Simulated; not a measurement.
## From PBEsol to G0W0: MoS2/WS2 (heterobilayer)

How far does one-shot GW move the PBEsol gap of MoS2/WS2 (heterobilayer)?

Method: PBEsol, then G0W0 on it, plane waves, PAW.

Report form: the programs' logs are mostly left out.

In doubt: masses and optical values from hybrid runs of this build are listed as unsure (in some of the runs), which bears on the screening that GW takes from such a start.

### Step 1. Starting point

The cell holds 6 atoms: 1 Mo, 4 S and 1 W. Its edges and angles: a = 3.116 Å, b = 3.116 Å, c = 41.200 Å, α = 90.0°, β = 90.0°, γ = 120.0°. Regions: layer 1 (MoS2), 3 atoms (1 Mo and 2 S); layer 2 (WS2), 3 atoms (1 W and 2 S). Vacuum lies along c.

The structure was relaxed with PBEsol-D3(BJ). The runs that relaxed it are not among those shown. Spin-orbit coupling is left out unless a step names it. The default PAW set here is soft_2. Its files were made with PBE. The Coulomb interaction is cut off across the vacuum.

### Step 2. The PBEsol band structure

Levels along a band path and on the mesh show where this functional puts the band edges.

This step: DFT, PBEsol, plane waves, PAW.

Contents of input.yaml:

```yaml
crystal:
  lattice:
    - [3.1162077438, 0.0, 0.0]
    - [-1.5581038719, 2.6987150696, 0.0]
    - [0.0, 0.0, 41.2]
  atoms:
    - { symbol: Mo, position: [0.3333333333, 0.6666666667, 0.428487749] }
    - { symbol: S, position: [0.6666666667, 0.3333333333, 0.4664047126] }
    - { symbol: S, position: [0.6666666667, 0.3333333333, 0.3905527484] }
    - { symbol: W, position: [0.6666666667, 0.3333333333, 0.5712390979] }
    - { symbol: S, position: [0.3333333333, 0.6666666667, 0.6094472516] }
    - { symbol: S, position: [0.3333333333, 0.6666666667, 0.5330444421] }
  periodic: [true, true, false]
kpoints:
  mp_grid: { grid: [9, 9, 1] }
  band_path:
    path:
      - [0, 0, 0]
      - [0.5, 0, 0]
      - [0.3333333333333, 0.3333333333333, 0]
      - [0, 0, 0]
    npoints: 10
hamiltonian:
  xc: pbesol
scf:
  occupations: { method: fermi_dirac, width: 0.02 }
  n_extra_bands: 6
output:
  eigenvalues: true
  write_density: true
  write_potential: true
  elf: true
  volumetric_format: npy
```

Started as:

```sh
$ dft run input.yaml --threads 3 --pin off --max-ram 92160MiB --backend cuda --events-out ev --progress --plain --runs-dir out --devices 1 --max-vram 13GiB  # rebuilt from the run's record
```

Run time: 13 s. Hardware: 1 × NVIDIA H100 80GB HBM3 (shared by 6 runs) with 3 threads of AMD EPYC 7R13 (Zen 3), shared host; peak memory 1 GiB.

Numbers from this step:

```yaml
filled_bands: 26
gap: 1.079 eV
valence_top_at: Γ
conduction_bottom_at: k = (0.167, 0.167, 0.000)
least_direct_gap: 1.704 eV
cell_height: 41.2 Å
thickness_between_outer_atoms: 9.018 Å
ionisation_potential_top_face: 5.215 eV
electron_affinity_top_face: 4.135 eV
```

Over mesh and path the gap is 1.079 eV, from k = Γ to k = (0.167, 0.167, 0.000). The least direct gap found is 1.704 eV, at k = (0.333, 0.333, 0.000). On the 9×9×1 mesh alone the same run gives 1.169 eV, so that mesh misses an edge of PBEsol: 1.169 − 1.079 = +0.090 eV. The program's warnings for this run: xc potential rough in thin density.

The electronic bands at the labelled points (eV, zero at the top of the highest nominally filled band):

```tsv
point	band 23	band 24	band 25	band 26	band 27	band 28	band 29	band 30
Γ	-2.00	-2.00	-1.00	0.00	2.25	2.25	2.47	2.47
halfway	-2.34	-1.90	-1.54	-1.43	1.45	1.79	1.98	2.19
M	-1.68	-1.52	-1.47	-1.36	1.81	2.29	2.64	3.02
halfway	-2.87	-2.51	-1.06	-0.88	1.68	2.27	2.51	2.68
K	-2.86	-2.85	-0.73	-0.49	1.22	1.57	2.03	2.95
halfway	-1.86	-1.71	-1.51	-1.41	1.08	1.65	1.95	2.17
Γ	-2.00	-2.00	-1.00	0.00	2.25	2.25	2.47	2.47
```

Valence density in the ca plane at fractional y = 0.333, with atoms of S and W within 0.2 Å of it. It is the smooth field of the valence electrons, not physical close to the nuclei.

Values in e/Å³, 5 rows by 16 columns, each cell a mean:
```
0.0 0.0 0.0 0.0 0.0 0.0 0.4 0.9 0.5 0.5 0.9 0.3 0.1 0.4 2.3 1.4
0.0 0.0 0.0 0.0 0.0 0.0 0.7 0.7 0.5 0.6 0.7 0.6 0.1 0.4 4.1 2.9
0.0 0.0 0.0 0.0 0.0 0.0 0.4 0.9 0.5 0.5 0.9 0.4 0.1 0.4 2.4 1.5
0.0 0.0 0.0 0.0 0.0 0.0 0.1 0.3 0.6 0.5 0.3 0.1 0.2 0.5 0.4 0.4
0.0 0.0 0.0 0.0 0.0 0.0 0.1 0.3 0.5 0.5 0.3 0.1 0.2 0.5 0.4 0.4
```
Columns run along c (16.0 Å, from fractional 0.22 to 0.60 of the cell), rows up along a (3.1 Å). Atoms in or near the plane, at fractional coordinates: S at (0.47, 0.67), S at (0.39, 0.67), W at (0.57, 0.67).

Electrostatic potential energy in the ca plane at fractional y = 0.333, with atoms of S and W within 0.2 Å of it. With pseudopotentials it is smooth inside the atoms' cores, unlike the true potential.

Ten even steps from '0' (-49 eV) to '9' (0 eV), each cell a mean:
```
99999999999999999975457878864479999988731257
99999999999999999841116888621137999998400016
99999999999999999831304888612227999997200005
99999999999999999841116888721138999998400016
99999999999999999986567777875579999988742357
99999999999999999999888656788899999877887788
99999999999999999999987545789999998767888888
99999999999999999998888666788899999878877788
```
Columns run along c (16.0 Å, from fractional 0.22 to 0.60 of the cell; values clipped at the 3rd and 97th percentile), rows up along a (3.1 Å). Atoms in or near the plane, at fractional coordinates: S at (0.47, 0.67), S at (0.39, 0.67), W at (0.57, 0.67).

### Step 3. G0W0 on the 9×9×1 mesh

G0W0 replaces the xc potential by a self-energy built once from the orbitals of the start. Levels are corrected in the window of bands that the input names, at points of the mesh.

This step: G0W0 on PBEsol, plane waves, PAW.

input.yaml, the sections that differ from step 2:

```yaml
kpoints:
  mp_grid: { grid: [9, 9, 1] }
scf:
  occupations: { method: fixed }
  convergence: { dr2_threshold: 1.0e-10 }
gw:
  n_empty_bands: 671
  ecut_chi: 90.0
  qp_bands: [v2, c2]
  qp_kpoints: band_edges
  screening: { model: contour_deformation }
# crystal, hamiltonian: as in step 2
# output: removed
```

Wall time 3.4 min (1 × NVIDIA H100 80GB HBM3 (shared by 6 runs) with 3 threads); peak memory 3.2 GiB.

Numbers from this step:

```yaml
bands_summed: 697
plane_waves_in_the_screening_matrix: 717
q_points_in_the_mesh: 81
g0w0_gap_over_the_corrected_points: 1.817 eV
k_of_the_valence_top: 0, 0, 0
k_of_the_conduction_bottom: 0.1111, 0.2222, 0
starting_gap_on_the_mesh: 1.169 eV
z_at_the_valence_top: 0.7461
z_at_the_conduction_bottom: 0.7465
least_direct_g0w0_gap_over_the_corrected_points: 2.486 eV
```

Over 10 of 12 irreducible mesh points the G0W0 gap is 1.817 eV, from k = Γ to k = (0.111, 0.222, 0.000). The PBEsol gap of this run on the mesh is 1.169 eV. The two states that bound the G0W0 gap lie that far apart at the start, so the correction of the gap is 1.817 − 1.169 = +0.648 eV. The program's warnings for this run: eigensolver not converged.

Labels follow the order of the start: v1 is the top filled band, c1 the lowest empty one; levels that stay degenerate share a row, the window can cut a multiplet, doubted levels are not marked in this list, bands outside the window were not corrected, and the list may be a part of the corrected levels. Levels before and after the correction, in eV, zero at the valence-band top of each column:

```tsv
	conduction bottom	valence top
Kohn-Sham	1.17	0.00
G0W0	1.82	0.00
```

```tsv
	level	occupation	energy (eV)
Kohn-Sham	Γ v2	2	-0.996
Kohn-Sham	Γ v1	2	0.000
Kohn-Sham	Γ c1-c2	0	2.251
Kohn-Sham	(0.111 0.222 0) v2	2	-1.541
Kohn-Sham	(0.111 0.222 0) v1	2	-1.451
Kohn-Sham	(0.111 0.222 0) c1	0	1.169
Kohn-Sham	(0.111 0.222 0) c2	0	1.718
G0W0	Γ v2	2	-1.030
G0W0	Γ v1	2	0.000
G0W0	Γ c1-c2	0	2.969
G0W0	(0.111 0.222 0) v2	2	-1.476
G0W0	(0.111 0.222 0) v1	2	-1.512
G0W0	(0.111 0.222 0) c1	0	1.817
G0W0	(0.111 0.222 0) c2	0	2.391
```

The parts of the quasiparticle energy for the two states that bound the G0W0 gap, in eV on the run's own scale (QP = start + Σx + Σc − Vxc, with Σc at the quasiparticle energy):

```tsv
edge	k	band	start	Σx	Σc	Vxc	Z	QP
valence top	Γ	26	−5.240	−19.268	0.644	−18.542	0.746	−5.322
conduction bottom	(0.111, 0.222, 0.000)	27	−4.071	−13.559	−3.703	−17.827	0.747	−3.506
```

### Step 4. Spin-orbit coupling in PBEsol

This run has two-component orbitals with spin-orbit coupling.

This step: DFT, PBEsol with spin-orbit coupling, plane waves, PAW.

input.yaml, the sections that differ from step 3:

```yaml
kpoints:
  mp_grid: { grid: [9, 9, 1] }
  band_path:
    path:
      - [0.0, 0.0, 0.0]
      - [0.5, 0.0, 0.0]
      - [0.3333333333, 0.3333333333, 0.0]
      - [0.1666666667, 0.1666666667, 0.0]
    npoints: 1
scf:
  occupations: { method: fermi_dirac, width: 0.02 }
  n_extra_bands: 12
magnetization:
  noncollinear: true
  spin_orbit: true
output:
  eigenvalues: true
# crystal, hamiltonian: as in step 3
# gw: removed
```

The job ended after 10 s (1 × NVIDIA H100 80GB HBM3 (shared by 6 runs) with 3 threads; peak memory 1.1 GiB; 16 s of CPU time).

Numbers from this step:

```
gap                             : 1.038 eV
valence top at                  : Γ
conduction bottom at            : k = (0.167, 0.167, 0.000)
least direct gap                : 1.511 eV
cell height                     : 41.2 Å
thickness between outer atoms   : 9.018 Å
ionisation potential (top face) : 5.201 eV
electron affinity (top face)    : 4.163 eV
```

Over mesh and listed points the gap is 1.038 eV, from k = Γ to k = (0.167, 0.167, 0.000). The least direct gap found is 1.511 eV, at k = (0.333, 0.333, 0.000). On the 9×9×1 mesh alone the same run gives 1.132 eV, so that mesh misses an edge of PBEsol+SOC: 1.132 − 1.038 = +0.094 eV. PBEsol+SOC against PBEsol: 1.038 − 1.079 = −0.041 eV, with the same mesh, set of files (read in its fully relativistic form for the spin-orbit run) and cutoff, and both edges at the same k points. The spin-orbit run sees mesh and listed points alone, so its gap is an upper bound: the coupling can move an edge off these points, the more so as this crystal has no centre of inversion, and the change over the zone, its sign included where it is small, is not known.

### Step 5. Side by side

Each gap is the least one over the points named; times are wall times on shared hosts, not benchmarks. A G0W0 time includes the run's own self-consistent start. Runs with listed points see these and the mesh alone, so an edge that moves elsewhere is missed. Rows marked * are further runs, not shown as steps, whose inputs differ from the G0W0 step on the same start in the columns given; solver thresholds can differ too.

```tsv
level	mesh	files, cutoff	bands summed, screening	points	gap (eV)	valence top	conduction bottom	least direct gap (eV)	time
PBEsol	9×9×1	soft_2 PAW, 420 eV	-	mesh and path	1.079	Γ	(0.167, 0.167, 0.000)	1.704	13 s
PBEsol+SOC	9×9×1	soft_2 PAW, 420 eV	-	mesh and listed points	1.038	Γ	(0.167, 0.167, 0.000)	1.511	10 s
G0W0@PBEsol*	9×9×1	soft_2 PAW, 420 eV	304, 50 eV	10 of 12 irreducible mesh points	1.757	Γ	(0.111, 0.222, 0.000)	2.501	52 s
G0W0@PBEsol	9×9×1	soft_2 PAW, 420 eV	697, 90 eV	10 of 12 irreducible mesh points	1.817	Γ	(0.111, 0.222, 0.000)	2.486	3.4 min
```

### Step 6. Outcome

| Property | Result |
| --- | --- |
| PBEsol gap over mesh and path | 1.079 eV, from k = Γ to k = (0.167, 0.167, 0.000) |
| G0W0@PBEsol gap over 10 of 12 irreducible mesh points | 1.817 eV, from k = Γ to k = (0.111, 0.222, 0.000) |
| PBEsol+SOC gap over mesh and listed points | 1.038 eV |
| GW settings | 9×9×1 mesh, 671 empty bands, screening to 90 eV |
| known limits | finite bands, screening cutoff and k mesh; no spin-orbit coupling in G0W0 |

In words: Over 10 of 12 irreducible mesh points the G0W0 gap is 1.817 eV, from k = Γ to k = (0.111, 0.222, 0.000). The PBEsol gap of this run on the mesh is 1.169 eV. The two states that bound the G0W0 gap lie that far apart at the start, so the correction of the gap is 1.817 − 1.169 = +0.648 eV. The valence state moves by −5.322 − (−5.240) = −0.082 eV and the conduction state by −3.506 − (−4.071) = +0.565 eV, on the run's own scale; with 304 bands the edge states move by +0.245 and +0.833 eV, so the split between the edges depends on the bands and cutoff. Over mesh and path, PBEsol puts the conduction bottom at k = (0.167, 0.167, 0.000), where no G0W0 correction was computed. The G0W0 gap over the whole zone is therefore not known from this run; at its settings it can only be equal to or under the 1.817 eV found, and no correction is carried over from another point. For the start itself the gap is 1.079 eV over mesh and path and 1.169 eV on the mesh of the G0W0 run. From 304 bands and 50 eV to 697 bands and 90 eV the gap moves by 1.817 − 1.757 = +0.060 eV; bands and screening cutoff rise together, so their parts are not told apart. Two runs can't test a law of convergence, so the limit is not known. G0W0 on other starts in this series, not shown as steps and not all at these settings: 2.015 eV on HSE06 (9×9×1, soft_2 PAW, 338 bands, 54 eV). PBEsol+SOC against PBEsol: 1.038 − 1.079 = −0.041 eV, with the same mesh, set of files (read in its fully relativistic form for the spin-orbit run) and cutoff, and both edges at the same k points. The spin-orbit run sees mesh and listed points alone, so its gap is an upper bound: the coupling can move an edge off these points, the more so as this crystal has no centre of inversion, and the change over the zone, its sign included where it is small, is not known. What spin-orbit coupling does to the G0W0 levels was not computed, so no sum with the G0W0 gap is formed. For the G0W0 step: the program's warnings for this run: eigensolver not converged. The G0W0 runs are scalar-relativistic. No pair of G0W0 runs that differ in the mesh alone is shown (9×9×1 is a supercell whose nearest images lie 28 Å apart), so the error from the mesh is not known here. G0W0 is shown with one set of atomic data (soft_2 PAW), so the error from the files is not known here.

[Paths, hosts, dates, memory and timing lines, banners, echoed tables and standing remarks are left out of the program output.]

[Logs are printed without paths, hosts, clocks, repeated set-up lines and the standing remarks that a program may print on its own settings, such as how far it seeks lower states.]

[Runs of the session that timed out or met a known fault of the program may be left out.]

[Cells called generated may have been cut or substituted from an entry of the Crystallography Open Database or the Materials Project.]

[Hosts, paths, dates, database ids (printed as entryN), source tags and the programs' standing remarks are cut or masked in the printed files.]
